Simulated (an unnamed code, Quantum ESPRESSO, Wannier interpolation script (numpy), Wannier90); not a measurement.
# free-standing square Pd monolayer, spacing 2.603 A: anisotropy of the anomalous Hall effect, part 2 of 2

Aim: see how the Hall vector of free-standing square Pd monolayer, spacing 2.603 A follows the direction of the moments.

unnamed code; PBE, plane waves, spinors with spin–orbit coupling; Wannier interpolation.

So far. Step 4 (Sums over the zone): On the meshes from coarse to fine the spin Hall component z:xy at 300 K reads -0.151, -0.151 and -0.151 (hbar/e) e²/h. The last step changes it by under 1 %, so at the Fermi energy the sum has settled for this model. Step 5 (SCF on spinors, the unnamed code): The run ends ferromagnetic, in the typed pattern.

## Step 6: Wannier functions

Level of this step: PBE plane-wave DFT on spinors with spin-orbit coupling, norm-conserving fully relativistic potentials; Wannier functions (unnamed code).

The Wannier step is made anew for this run.

Trial orbitals: Pd 5s, Pd 5p and Pd 4d (18 spinor functions). The windows are counted from the Fermi energy of the run before: outer to 38.0 eV above it, frozen to 3.0 eV.

input.yaml

```yaml
crystal:
  lattice:
    - [2.603, 0.0, 0.0]
    - [0.0, 2.603, 0.0]
    - [0.0, 0.0, 14.0]
  atoms:
    - { symbol: Pd, position: [0.0, 0.0, 0.5], spin: 0.6, spin_axis: [1.0, 0.0, 0.0] }
kpoints:
  mp_grid: { grid: [8, 8, 1] }
scf:
  occupations: { method: fermi_dirac, width: 0.05 }
  n_extra_bands: 10
  max_iter: 120
hamiltonian:
  xc: pbe
  pseudopotentials: { kind: nc_fr }
magnetization:
  noncollinear: true
  spin_orbit: true
basis:
  ecutwfc: 890.0
checkpoint:
  read: ck
  post_process_only: true
output:
  wannier:
    kmesh: [5, 5, 1]
    projections:
      - { species: Pd, l: s, shell: 5 }
      - { species: Pd, l: p, shell: 5 }
      - { species: Pd, l: d, shell: 4 }
    seedname: w
    disentanglement:
      window: [-6.28, 36.22]
      frozen_window: [-6.28, 1.22]
      conv_tol: 1.0e-07
      mix: 1.0
    minimise: true
    conv_tol: 1.0e-05
    max_iter: 1500
    write_tb: true
    ahc: { kmesh: [20, 20, 1], sigma_tolerance_s_per_cm: 25.0 }
```

The run is started by

```bash
$ dft run input.yaml --threads 2 --pin off --max-ram 6144MiB --backend cpu --events-out ev --progress --plain --runs-dir out
```

Numbers of over 12 decimals in the logs are rounded to 6 here.

Log:

```text
[...]
Pd: the file doesn't list 5s, so it is added from the neutral free atom
Pd: the file doesn't list 5p, so it is added from the neutral free atom
[...]
Crystal: 1 atoms, lattice volume = 94.859 Å³
Basis set: ecut = 890 eV, 5677 PW (Γ)
Bands: 28, of which v1, the nominal top of the filled ones, is band 18 counted from 1 (17 counted from 0)
Symmetry: 4 space group operations + 4 with time reversal
[...]
k-point 2: bands = [... 14 lower, -2.5837, -2.5137, -2.4210, -2.1307, -1.9605, -1.6516, 2.4655, 2.5172, ... 6 higher]
  k-point 24: bands = [... 14 lower, -2.0358, -1.8688, -0.4586, -0.2219, 6.0767, 6.0775, 6.5791, 6.5801, ... 6 higher]
Wannier search: line search 1 of at most 1500: gauge-dependent spread (as the search counts it) 9.3515004 Å², largest recent change 2.6e0 Å² and fall left 7.2e-2 Å² against conv_tol 1.0e-5 Å², 0 stops escaped
[key lines of the parts left out:]
Magnetization: |M| = 0.3573 μB,  M = (+0.3573, +0.0000, -0.0000) μB
Free energy (F): -3685.113688 eV
Fermi energy:    -1.782221 eV
```

Run time: 2.3 min. Hardware: 2 threads of Arm Neoverse V2, shared host; peak memory 0.95 GiB.

Numbers from this step:

- gauge-invariant spread: 14.95 Å²
- total spread: 18.67 Å²
- line searches of the spread: 49
- subspace iterations: 106
- mean miss of frozen states between mesh points: 0.01591 eV

## Step 7: Interpolation on dense meshes

The script again builds its own model from the overlaps and sums it.

berry.in

```
seed = w
model = projections
fermi_energy = -1.78222
temperature = 300
threads = 2
electrons = 10
moments = 0.318 -0.000 0.000
meshes = 65 65 1  135 135 1  200 200 1
reduce_mesh = true
outer_window = -6.28 36.03
frozen_window = -6.28 1.22
subspace_iterations = 15
spread_steps = 150
start = atomic
l_leaves_out = 2  # p shells of the metals
broadening = 0.2
plane = -0.5 -0.5 -0.0  1 0 0  0 1 0
plane_points = 61
node_window = 0.2
node_mesh = 14
tight_binding_limit = true
bands_file = bands.tsv
path = 0 0 0  0 0.5 0  0.5 0.5 0  0 0 0
check_window = 1.5
```

The run is started by

```bash
$ python berry.py berry.in
```

Log:

```text
Wannier interpolation of Berry-phase quantities

 bands 114, functions 18, k-points 25 (5 5 1), neighbours 6
 states in the outer window: 96 to 105; frozen: 10 to 14
 subspace: Omega_I = 14.8681 A^2 after 15 iterations; least singular value of the projections 4.01e-02; spread descent 150 steps; share on the trial orbitals 0.9213
 total spread 20.4679 A^2
   n      centre (A)                     spread (A^2)
   1    0.0676   -0.0324    7.9852     1.1969
   2   -0.0290    0.0523    7.9871     1.1955
   3    0.0672   -0.0323    6.0147     1.1973
   4   -0.0286    0.0522    6.0129     1.1955
   5   -0.2212   -0.0013    7.0003     2.0698
   6    0.0956    0.0006    7.0003     2.1132
[...]
sums are averaged over 8 operations of the point group (4 with time reversal)
 Fermi level of the model for 10 electrons at 300 K: -1.7702 eV (+12 meV from the typed one)

 bands on the path within 1.5 eV of the Fermi level: miss against the run's own, r.m.s. 8.0 meV, largest 36 meV (554 levels)
 model ready after 3 s

 anomalous Hall conductivity at the Fermi level (S/cm)
   mesh            T = 0: yz          zx          xy    |  T: yz          zx          xy       seconds   points summed
   65   65    1          1.8         0.0         0.0  |         1.7         0.0         0.0       1.0      4225
  135  135    1          2.2         0.0         0.0  |         2.1         0.0         0.0       1.2      4900
  200  200    1          2.2         0.0         0.0  |         2.1         0.0         0.0       2.7     11025
 mesh 65 65 1: spin Hall z:xy x:yz y:zx     316.8       1.1      -4.0; orbital      26.8    -226.7    -317.5; Nernst   0.003   0.000   0.000
 mesh 135 135 1: spin Hall z:xy x:yz y:zx     295.8       1.1      -4.1; orbital      24.8    -226.6    -315.5; Nernst   0.003   0.000   0.000
 mesh 200 200 1: spin Hall z:xy x:yz y:zx     298.4       1.1      -4.0; orbital      24.4    -226.6    -315.8; Nernst   0.004   0.000   0.000
 without the off-diagonal position elements, mesh 135 135 1, at T:         1.7         0.0         0.0
 largest part removed by the averaging on the shifted mesh 65 65 1 (noise of model and mesh): ahc 1, shc 5, ohc 1

 at the Fermi level, T = 300 K: states below 10.000, density of states 2.072 /eV a cell
 anomalous Nernst conductivity yz zx xy (A/(m K)):     0.004     0.000     0.000
 plasma energies xx yy zz (eV):    3.335    3.347    0.000
 spin moment of the model (muB):    0.336    0.000    0.000
 orbital moment about the atoms (muB):   0.1271   0.0000   0.0000
 spin Hall conductivity ((hbar/e) S/cm); rows current, columns field
   x         0.0        0.0        0.0
             0.0        0.0        1.1
             0.0       -2.7        0.0
   y         0.0        0.0        0.7
             0.0        0.0        0.0
            -4.0        0.0        0.0
   z         0.0      298.4        0.0
           353.7        0.0        0.0
             0.0        0.0        0.0
 orbital (atom-centred) Hall conductivity ((hbar/e) S/cm); rows current, columns field
   x         0.0        0.0        0.0
             0.0        0.0     -226.6
             0.0      342.8        0.0
   y         0.0        0.0      227.0
             0.0        0.0        0.0
          -315.8        0.0        0.0
   z         0.0       24.4        0.0
            80.8        0.0        0.0
             0.0        0.0        0.0
[...]
curvature map on 61 x 61 points: largest |Omega| x y z (A^2)        0.9        1.3        8.6

 touching points of neighbouring bands within 0.2 eV: 3 found (0 s; the search isn't exhaustive)
    k (fractional)              lower band  E-EF (eV)  Chern number
   0.0318  -0.0003   0.0000        9      -0.089 line or unresolved
   0.1671  -0.0001   0.0000       11       0.079 line or unresolved
  -0.1671  -0.0001   0.0000       11       0.079 line or unresolved

 done after 9 s
```

The job ended after 9.7 s (2 threads; peak memory 0.2 GiB).

The model follows the run's bands within 1.5 eV of the Fermi energy to 8.0 meV r.m.s. and 36 meV at worst, inside the 50 and 400 meV that were set as limits.

The magnetic point group allows no Hall current in the plane, so the Hall and Nernst sums vanish at every filling.

## Step 8: Side by side

| run | Hall conductance, xy (e²/h) | Nernst conductance, xy (nA/K) | miss along the path near the Fermi energy, r.m.s. (eV) |
| --- | --- | --- | --- |
| spin along (0.00, 0.00, 1.00) | 0.516 | -0.405 | 0.00742 |
| spin along (1.00, 0.00, 0.00) | 0 | 0 | 0.00804 |

## Step 9: Results

- Hall conductance, xy, spin along (0.00, 0.00, 1.00): 0.516 e²/h
- Hall conductance, xy, spin along (1.00, 0.00, 0.00): 0 e²/h

In words: The sheet's Hall conductance is 0.516 e²/h with the spin along the normal and 0 e²/h with it in the plane, where the symmetry of this direction forbids it at every filling. Some of the Wannier steps also ran the program's own minimisation, which isn't used in the sums. The free energy is lowest for spin along (0.00, 0.00, 1.00), by 0.31 meV a cell; on these meshes that difference is a rough guide at best. Only the intrinsic part is computed; wherever there are carriers, scattering adds side-jump and skew parts of either sign. The typed magnetic state was kept; it was not shown to be the lowest, and a real sample may order otherwise. The atoms were not relaxed.

[Logs and program files are shortened in this print: banners, set-up blocks, solver, clock and traceback lines can be left out without a mark of their own.]

[Logs are printed without paths, hosts, clocks, repeated set-up lines and the standing remarks that a program may print on its own settings, such as how far it seeks lower states.]

[Hosts, paths, dates, database ids (printed as entryN), source tags and the programs' standing remarks are cut or masked in the printed files.]

[Where a cell is said to come from a database of computed structures, the database is the Materials Project.]

[Lattice constants of own cells that a recipe calls measured were typed without a cited source.]

[This study's Quantum ESPRESSO runs used version 7.5.]
